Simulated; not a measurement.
# H-terminated Si(111) with 2 oxygen atoms in back bonds of a 2×2 cell: bands and core levels

What would XPS and angle-resolved spectra of H-terminated Si(111) with 2 oxygen atoms in back bonds of a 2×2 cell look like?

Calculated with an electronic-structure code; DFT, PBE, plane-wave PAW, scalar-relativistic; PAW set soft_1.

Report form: the programs' logs are mostly left out.

## Step 1: The starting structure

The cell holds 34 atoms: 8 H, 24 Si and 2 O. Its edges and angles: a = 7.679 Å, b = 7.679 Å, c = 24.484 Å, α = 90.0°, β = 90.0°, γ = 60.0°. It derives from Si. How the cell was made: terminated face; group: H; share of top atoms: 1; rest: H; oxygen in back bonds: 2; lower face: H. Regions: ad, 6 atoms (4 H and 2 O); L1, 4 atoms (4 Si); L2, 4 atoms (4 Si); L3, 4 atoms (4 Si); mid, 4 atoms (4 Si); rest, 12 atoms (8 Si and 4 H). Vacuum lies along c.

## Step 2: Relaxing the atoms

The cut or typed positions aren't at rest, and spectra shift with geometry, so the relaxation comes first. 12 atoms are held to stand for the bulk. A dipole correction cancels the field between unlike faces.

input.yaml

```yaml
crystal:
  lattice:
    - [7.6791796437, 0.0, 0.0]
    - [3.8395898218, 6.6503646517, 0.0]
    - [0.0, 0.0, 24.4837769138]
  atoms:
    - { symbol: H, position: [0.0, 0.0, 0.714096398] }
    - { symbol: H, position: [0.5, 0.0, 0.714096398] }
    - { symbol: H, position: [0.0, 0.5, 0.714096398] }
    - { symbol: H, position: [0.5, 0.5, 0.714096398] }
    - { symbol: Si, position: [0.0, 0.0, 0.658140979] }
    - { symbol: Si, position: [0.5, 0.0, 0.658140979] }
    - { symbol: Si, position: [0.0, 0.5, 0.658140979] }
    - { symbol: Si, position: [0.5, 0.5, 0.658140979] }
[... 22 atom lines left out ...]
    - { symbol: H, position: [0.0, 0.0, 0.285903602] }
    - { symbol: H, position: [0.5, 0.0, 0.285903602] }
    - { symbol: H, position: [0.0, 0.5, 0.285903602] }
    - { symbol: H, position: [0.5, 0.5, 0.285903602] }
kpoints:
  mp_grid: { grid: [3, 3, 1] }
scf:
  occupations: { method: fermi_dirac, width: 0.02 }
  n_extra_bands: 24
hamiltonian:
  xc: pbe
  pseudopotentials: { kind: paw, paw: { folder: soft_1 } }
output:
  forces: true
  write_potential: true
  volumetric_format: []
efield:
  axis: 3
  dipole_correction: true
relax:
  f_tol: 0.03
  max_steps: 70
  constraints: [{ sites: [22, 23, 24, 25, 26, 27, 28, 29, 30, 31, 32, 33] }]
```

Launch:

```console
$ dft run input.yaml --threads 4 --pin off --max-ram 11264MiB --backend cpu --events-out ev --progress --plain --runs-dir out
```

Run time: 2.2 min. Hardware: 4 threads of Arm Neoverse V1, shared host; peak memory 2.2 GiB.

The steps of the relaxation:

```
step  energy less that of the first step (eV)  largest force component (eV/Å)
   1                                   0.0000                         16.6421
   2                                  -7.9203                          8.7512
   3                                 -11.2346                          2.9239
   4                                 -11.9909                          1.0621
   5                                 -12.3206                          0.5169
   6                                 -12.4975                          0.2807
   7                                 -12.5603                          0.1581
   8                                 -12.5791                          0.1316
   9                                 -12.5825                          0.0494
  10                                 -12.5834                          0.0204
```

Forces are held to the 2 operations that the run works with; a distortion that breaks them can't arise in this run.

The atoms that moved most (Å):

```
atom      dx      dy      dz  length
  H1   1.012  -0.584   0.161   1.179
 Si7   0.004  -0.002  -0.689   0.689
 Si6  -0.084   0.029  -0.615   0.621
 Si8  -0.067   0.058  -0.615   0.621
 Si5   0.459  -0.265   0.186   0.561
  H3   0.013  -0.008  -0.560   0.560
  H4  -0.106   0.098  -0.483   0.504
  H2  -0.137   0.043  -0.483   0.504
```

Numbers from this step:

```yaml
free_energy: -16520.7773 eV
fermi_energy: 0.1094 eV
symmetry_operations: 2
gap_on_the_k_mesh: 1.103 eV
ionisation_potential_upper_face: 5.087 eV
upper_vacuum_level_less_the_lowest_empty_level_kohn_sham_affinity: 3.984 eV
ionisation_potential_lower_face: 4.684 eV
```

The relaxation ends 370 meV an atom lower, with a largest force component of 0.020 eV/Å on the free atoms.

## Step 3: Layer-resolved bands, DOS and potential

This is the main run. States are solved along the surface zone's path and weighed by where they lie along the normal, since photoemission sees the top layers. The cell holds 4 small cells, so the bands are unfolded.

input.yaml

```yaml
crystal:
  lattice:
    - [7.6791796437, 0.0, 0.0]
    - [3.8395898218, 6.6503646517, 0.0]
    - [0.0, 0.0, 24.4837769138]
  atoms:
    - { symbol: H, position: [0.1756984466, -0.0878492233, 0.7206610724] }
    - { symbol: H, position: [0.4789146164, 0.0064209958, 0.6943592672] }
    - { symbol: H, position: [0.0022786516, 0.4988606742, 0.6912152865] }
    - { symbol: H, position: [0.4789146164, 0.5146643879, 0.6943592672] }
    - { symbol: Si, position: [0.0796196049, -0.0398098024, 0.6657403399] }
    - { symbol: Si, position: [0.4869137987, 0.004404908, 0.6330353837] }
    - { symbol: Si, position: [0.0006670968, 0.4996664516, 0.6299806186] }
    - { symbol: Si, position: [0.4869137987, 0.5086812933, 0.6330353837] }
[... 22 atom lines left out ...]
    - { symbol: H, position: [0.0, 0.0, 0.285903602] }
    - { symbol: H, position: [0.5, 0.0, 0.285903602] }
    - { symbol: H, position: [0.0, 0.5, 0.285903602] }
    - { symbol: H, position: [0.5, 0.5, 0.285903602] }
kpoints:
  mp_grid: { grid: [3, 3, 1] }
scf:
  occupations: { method: fermi_dirac, width: 0.02 }
  n_extra_bands: 36
hamiltonian:
  xc: pbe
  pseudopotentials: { kind: paw, paw: { folder: soft_1 } }
output:
  forces: true
  write_potential: true
  volumetric_format: []
  dos:
    projected:
      site_lists:
        adsorbate: [0, 8, 9, 1, 2, 3]
        layer_1: [4, 5, 6, 7]
        layer_2: [10, 11, 12, 13]
        layer_3: [14, 15, 16, 17]
        middle: [18, 19, 20, 21]
        other_layers: [22, 23, 24, 25, 26, 27, 28, 29, 30, 31, 32, 33]
    de: 0.05
    e_range: [-30, 12]
    method: { smearing: { sigma: 0.12, scheme: gaussian } }
  eigenstates:
    kpoints:
      - [0.33333333, -0.33333333, 0.0]
      - [0.25, -0.375, 0.0]
      - [0.16666667, -0.41666667, 0.0]
      - [0.08333333, -0.45833333, 0.0]
      - [0.0, 0.5, 0.0]
      - [-0.08333333, 0.45833333, 0.0]
      # [... 29 more points ...]
      - [0.25, 0.5, 0.0]
      - [0.29166667, -0.41666667, 0.0]
    e_range: [-8.0, 6.0]
    unfold:
      supercell_matrix: [[2, 0, 0], [0, 2, 0], [0, 0, 1]]
      layers:
        axis: 3
        edges: [0.12253, 0.373014, 0.415833, 0.590732, 0.633212, 0.884032]
efield:
  axis: 3
  dipole_correction: true
```

Wall time 5.3 min (4 threads); peak memory 4.5 GiB.

This step gave:

```yaml
fermi_energy: 0.1081 eV
zero_of_energy: valence-band maximum
share_of_occupied_states_in_no_projected_shell: 0.0129 of the occupied states in the window
```

A(k,E), total over k along the path and E. Zero: valence-band maximum.

Ten even steps from '0' (0.12 eV⁻¹) to '9' (4.48 eV⁻¹), each cell a mean:
```
445666567755555586433222123544
344689976775446996554433223543
112346777689999865333333445421
222223456778987543332222356322
544444445676556543343222343345
222221111224543333334544442232
000000000011211112333344421000
000000000000000000011222100000
000000000001110000000000000000
000000000135664211000000000000
000001124567777544322111000000
011112345676457764443333321110
222223454542113444444444443222
334456544311001233334444454433
344555443211111124322222345544
555544433222222223333333334555
554432221111111122334444433455
322223211111111112221111111223
222222222211111122223211111122
122332222111111111222222222221
223212222111111111212233332222
221222111111111110112212111122
```
Columns: k along the path (Å⁻¹) from 0 to 2.58; rows upwards: E (eV) from -7.15 to 5.14.

A(k,E), top over k along the path and E. Zero: valence-band maximum.

Values in eV⁻¹, 12 rows by 16 columns, each cell a mean:
```
0.461 0.404 0.415 0.464 0.640 0.648 0.649 0.647 0.662 0.559 0.388 0.290 0.242 0.238 0.393 0.453
0.202 0.258 0.300 0.343 0.363 0.422 0.465 0.460 0.393 0.289 0.231 0.265 0.286 0.334 0.276 0.206
0.264 0.231 0.215 0.211 0.229 0.245 0.236 0.230 0.196 0.189 0.205 0.174 0.159 0.173 0.201 0.257
0.085 0.075 0.068 0.068 0.077 0.108 0.141 0.132 0.113 0.119 0.127 0.149 0.156 0.122 0.097 0.087
0.025 0.026 0.025 0.026 0.032 0.046 0.070 0.061 0.043 0.039 0.038 0.040 0.043 0.031 0.024 0.025
0.113 0.099 0.104 0.124 0.165 0.210 0.247 0.235 0.202 0.174 0.149 0.115 0.096 0.088 0.086 0.106
0.178 0.176 0.185 0.224 0.264 0.297 0.282 0.290 0.275 0.241 0.215 0.218 0.227 0.217 0.184 0.180
0.339 0.389 0.407 0.363 0.295 0.213 0.173 0.182 0.227 0.240 0.243 0.218 0.194 0.248 0.364 0.350
0.433 0.400 0.382 0.384 0.412 0.426 0.438 0.425 0.391 0.387 0.393 0.466 0.523 0.500 0.421 0.424
0.431 0.437 0.431 0.416 0.410 0.448 0.473 0.482 0.505 0.506 0.521 0.484 0.453 0.443 0.434 0.431
0.324 0.329 0.364 0.407 0.396 0.348 0.319 0.318 0.333 0.366 0.354 0.327 0.317 0.321 0.328 0.324
0.239 0.228 0.233 0.240 0.248 0.259 0.259 0.258 0.230 0.191 0.168 0.158 0.153 0.149 0.193 0.240
```
Columns: k along the path (Å⁻¹) from 0 to 2.58; rows upwards: E (eV) from -7.15 to 5.14.

A(k,E), middle over k along the path and E. Zero: valence-band maximum.

Ten even steps from '0' (0.05 eV⁻¹) to '9' (1.85 eV⁻¹), each cell a mean:
```
334654446632222464222211112333
223589975552224774444443222332
012346777677778865333333444410
222223456789998643432222357422
654555556787567643343222244456
333322222224554343334544453333
110000000011211112333345531111
000000000000000000012232100000
000000000001110000000000000000
000000000135653210000000000000
000001123467886433321111000000
001122345677568764433333321100
333223454541113455554444443333
444456544310001233345666654444
333444333100000122222233444433
223332222111111122211111123322
333221321000000012211111112333
221113210000000001221000000122
111222100000000000122110001111
112221100000000000112221111111
222111111111111111111233333222
211121100011111100012212111112
```
Columns: k along the path (Å⁻¹) from 0 to 2.58; rows upwards: E (eV) from -7.15 to 5.14.

A(k,E), bottom over k along the path and E. Zero: valence-band maximum.

Values in eV⁻¹, 12 rows by 16 columns, each cell a mean:
```
0.55 0.61 0.91 0.95 0.94 0.82 0.50 0.58 1.05 0.87 0.61 0.40 0.31 0.29 0.58 0.58
0.22 0.33 0.48 0.73 0.86 1.06 1.33 1.29 0.81 0.46 0.34 0.37 0.39 0.51 0.51 0.22
0.37 0.32 0.31 0.34 0.45 0.63 0.62 0.63 0.53 0.40 0.41 0.33 0.29 0.45 0.33 0.37
0.08 0.08 0.07 0.07 0.08 0.11 0.23 0.17 0.14 0.26 0.33 0.43 0.49 0.28 0.12 0.09
0.02 0.02 0.03 0.03 0.05 0.09 0.21 0.16 0.08 0.06 0.07 0.09 0.09 0.04 0.03 0.02
0.03 0.03 0.05 0.09 0.27 0.62 0.88 0.81 0.46 0.28 0.16 0.10 0.08 0.05 0.03 0.03
0.10 0.14 0.20 0.42 0.59 0.59 0.29 0.41 0.62 0.49 0.50 0.47 0.45 0.29 0.14 0.10
0.34 0.39 0.60 0.55 0.47 0.16 0.09 0.10 0.30 0.41 0.32 0.36 0.39 0.51 0.45 0.34
0.81 0.78 0.57 0.45 0.25 0.20 0.19 0.19 0.20 0.36 0.46 0.43 0.45 0.51 0.72 0.81
0.25 0.21 0.19 0.20 0.16 0.15 0.14 0.14 0.15 0.18 0.22 0.20 0.19 0.18 0.19 0.25
0.08 0.17 0.29 0.27 0.25 0.24 0.24 0.24 0.25 0.27 0.29 0.21 0.10 0.09 0.09 0.08
0.27 0.26 0.25 0.20 0.18 0.18 0.18 0.18 0.18 0.18 0.22 0.30 0.32 0.29 0.28 0.28
```
Columns: k along the path (Å⁻¹) from 0 to 2.58; rows upwards: E (eV) from -7.15 to 5.14.

Peaks of A(k,E) at the labelled points: for each region the eleven nearest the zero at most, each over 6 % of that point's highest, less those above the energy where the solved bands run out; weight and spread sum the levels within three half widths or 0.3 eV, so near peaks share levels. Peaks of the spectral function, the first 40 of 125 rows:

```
point  weight on  E (eV)  A (1/eV)  weight near the peak  rms spread of levels (eV)
    K      total   -5.63     1.128                     1                      0.297
    K      total   -5.23     1.131                  1.31                      0.366
    K      total   -4.37      2.41                 2.709                      0.282
    K      total   -3.89     2.806                 3.531                      0.373
    K      total   -3.45     2.498                  3.19                      0.335
    K      total   -2.93     1.785                 2.837                      0.402
    K      total   -2.43     1.854                 2.231                      0.326
    K      total   -2.13     1.805                  1.81                      0.253
    K      total   -0.79     0.648                 0.428                       0.21
    K      total    2.63     2.922                 2.605                      0.238
    K      total    4.65      2.75                 2.791                      0.235
    K        top   -5.63     0.396                 0.373                      0.298
    K        top   -5.03     0.438                 0.598                      0.402
    K        top   -4.49     0.483                 0.589                      0.366
    K        top   -3.95     0.376                 0.585                      0.409
    K        top   -3.49     0.547                 0.626                      0.328
    K        top   -2.09     0.261                 0.213                      0.253
    K        top   -1.25     0.162                 0.241                      0.372
    K        top   -0.79     0.244                 0.178                        0.2
    K        top    2.63     0.419                 0.344                      0.223
    K        top    3.41     0.184                 0.144                      0.306
    K        top    4.65       0.6                 0.669                      0.257
    K     middle   -6.57     0.857                 0.538                      0.127
    K     middle   -5.61     0.392                 0.372                      0.293
    K     middle   -5.27     0.404                 0.396                      0.334
    K     middle   -4.37     1.121                 0.834                      0.202
    K     middle   -3.31     0.686                 0.688                      0.327
    K     middle   -2.41     0.923                 1.086                      0.307
    K     middle   -2.13     0.913                 0.986                      0.255
    K     middle   -0.77     0.196                  0.11                       0.21
    K     middle    1.93     0.625                  0.66                      0.274
    K     middle    2.61     1.449                 1.281                      0.231
    K     middle    4.67     0.832                 0.793                      0.218
    K     bottom   -6.57     0.583                 0.362                       0.04
    K     bottom   -3.89     1.185                 1.172                      0.298
    K     bottom   -2.45      0.39                 0.371                      0.286
    K     bottom    2.65     0.564                 0.512                      0.236
    K     bottom    4.65     0.798                 0.783                      0.223
    Γ      total   -5.83     1.171                 0.815                      0.132
    Γ      total   -5.13     0.948                 0.869                      0.184
```

The DOS has structure finer than the step of the table below, so its rows give means over 1 eV, whole bins alone (the curve runs from -22.4 to 4.93 eV). Peaks (eV: height): total -2.5: 20.6, 2.7: 20.7, 3.1: 20.6, 4.3: 31.2; Si 3p -2.5: 17.5, -1.3: 15.7, 4.0: 14.6, 4.3: 16.2; Si 3s -10.6: 5.63, -10.3: 6.11, -9.7: 7.01, -9.4: 8.11; O 2p -5.7: 2.38, -5.1: 2.65, -4.5: 2.37, -4.2: 4.27; H 1s -5.2: 1.37, -4.0: 3.00, -3.6: 2.90, -2.7: 1.93.

Table of DOS by E, zero at the valence-band maximum; means over each step; values in states/eV/cell:

```
E (eV)   total    Si 3p    Si 3s     O 2p     H 1s     O 2s
   -21    1.01    0.139    0.149   0.0151  0.00209    0.695
   -20    2.95    0.459    0.250   0.0328  0.00250     2.19
   -19  0.0386  0.00636  0.00203   3.5e-4   8.7e-6   0.0296
   -18       0        0        0        0        0        0
   -17       0        0        0        0        0        0
   -16       0        0        0        0        0        0
   -15       0        0        0        0        0        0
   -14       0        0        0        0        0        0
   -13       0        0        0        0        0        0
   -12   0.120  0.00663    0.108  0.00127  0.00248   1.1e-4
   -11    4.01    0.632     2.99    0.234    0.111  0.00802
   -10    7.63     1.63     5.07    0.560    0.268   0.0267
    -9    8.76     2.25     5.62    0.444    0.345   0.0304
    -8    6.02     1.71     3.26    0.465    0.483   0.0424
    -7    8.27     3.29     3.44    0.771    0.641   0.0286
    -6    9.46     4.21     3.04     1.19    0.841   0.0556
    -5    8.10     3.53     1.58     1.84    0.980   0.0633
    -4    14.3     8.85     1.07     2.14     2.01   0.0373
    -3    15.8     12.1    0.855     1.14     1.52   0.0252
    -2    16.6     14.5    0.685    0.563    0.632   0.0149
    -1    10.9     9.40    0.267    0.577    0.387   0.0280
     0    2.04     1.72   0.0396    0.196   0.0106  0.00832
     1    2.23     1.30    0.539   0.0199   0.0475  0.00869
     2    10.5     5.91     2.42    0.167    0.361   0.0577
     3    17.7     10.1     3.03    0.121    0.855   0.0695
     4    23.4     12.9     2.65    0.131     1.05   0.0681
```

Sums over each group's atoms; a table of it gives point samples, which can step over narrow peaks. Table of DOS of the group by E, zero at the valence-band maximum; 7 of 14 lines; values in states/eV:

```
E (eV)  other layers: Si 3p  layer 3: Si 3p  middle: Si 3p  adsorbate: O 2p  layer 2: Si 3p  layer 1: Si 3p  other layers: Si 3s
   -21                    0               0              0           6.4e-6          3.1e-5          2.7e-5                    0
   -20                    0          7.1e-4         9.7e-5          0.00715          0.0507          0.0767                    0
   -19                    0               0              0                0               0               0                    0
   -18                    0               0              0                0               0               0                    0
   -17                    0               0              0                0               0               0                    0
   -16                    0               0              0                0               0               0                    0
   -15                    0               0              0                0               0               0                    0
   -14                    0               0              0                0               0               0                    0
   -13                    0               0              0                0               0               0                    0
   -12                    0               0              0                0               0               0               1.7e-5
   -11               0.0929          0.0838         0.0822            0.148          0.0640          0.0603                0.585
   -10                0.386           0.189          0.198            0.556           0.218           0.181                 1.40
    -9                0.728           0.338          0.343            0.543           0.361           0.299                 2.09
    -8                0.493           0.194          0.192            0.382           0.506           0.162                 1.06
    -7                0.698           0.314          0.524            0.813           0.639           0.387                 1.01
    -6                 1.39           0.794          0.781             1.09           0.532           0.800                 1.30
    -5                0.562           0.865          0.609             2.03           0.644            1.15                0.290
    -4                 6.19           0.819          0.851             2.48           0.953           0.978                0.150
    -3                 3.95            1.65           1.72             1.13            1.55            1.64                0.160
    -2                 5.30            2.99           3.12            0.697            2.20            1.64                0.256
    -1                 2.10            1.27           1.11            0.557            1.90            1.44               0.0407
     0                0.415           0.234          0.177           0.0974           0.121           0.172              0.00283
     1                0.144           0.143          0.159          0.00339          0.0567          0.0393               0.0744
     2                 2.76            1.33           1.37            0.222            1.56           0.745                 1.25
     3                 3.14            2.24           2.22           0.0920            1.31            1.03                0.947
     4                 4.67            2.00           2.30            0.161            1.72            1.84                0.933
```

(Continued in part 2 of 3.)

[Logs are printed without paths, hosts, clocks, repeated set-up lines and the standing remarks that a program may print on its own settings, such as how far it seeks lower states.]

[Hosts, paths, dates, database ids (printed as entryN), source tags and the programs' standing remarks are cut or masked in the printed files.]

[Maps of the electrostatic potential energy from the program leave out the sawtooth potential of an applied field or a dipole correction, so their vacuum need not be flat; work functions include it.]
